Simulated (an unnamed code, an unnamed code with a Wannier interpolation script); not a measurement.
Planning a run of the unnamed code on PdS2 (1T monolayer). The input:

```yaml
crystal:
  lattice:
    - [3.5542461853, 0.0, 0.0]
    - [-1.7771230927, 3.0780674878, 0.0]
    - [0.0, 0.0, 28.2]
  atoms:
    - { symbol: Pd, position: [0.0, 0.0, 0.5] }
    - { symbol: S, position: [0.3333333333, 0.6666666667, 0.5439122687] }
    - { symbol: S, position: [0.6666666667, 0.3333333333, 0.4560877313] }
  periodic: [true, true, false]
kpoints:
  mp_grid: { grid: [12, 12, 1] }
  band_path:
    path:
      - [0, 0, 0]
      - [0.5, 0, 0]
      - [0.3333333333333, 0.3333333333333, 0]
      - [0, 0, 0]
    npoints: 10
hamiltonian:
  xc: pbe
scf:
  occupations: { method: fermi_dirac, width: 0.02 }
  n_extra_bands: 10
magnetization:
  noncollinear: true
  spin_orbit: true
output:
  eigenvalues: true
  forces: true
  stress: true
```

```sh
dft run input.yaml --threads 8 --pin off --max-ram 18432MiB --backend cpu --events-out ev --progress --plain --runs-dir out
```

Question: Estimate wall time and host memory on 8 threads of Intel Xeon at 2.70GHz, shared host.

It took 18 s; on shared hardware allow 8.9 s to 36 s. Peak host memory was 1.8 GiB. The sizes that set the cost: 5981 plane waves a state, 19 irreducible k points and 10 SCF cycles.

[Paths, hosts, dates, memory and timing lines, banners, echoed tables and standing remarks are left out of the program output.]

[Logs are printed without paths, hosts, clocks, repeated set-up lines and the standing remarks that a program may print on its own settings, such as how far it seeks lower states.]

[Runs of the session that timed out or met a known fault of the program may be left out.]

[Hosts, paths, dates, database ids (printed as entryN), source tags and the programs' standing remarks are cut or masked in the printed files.]
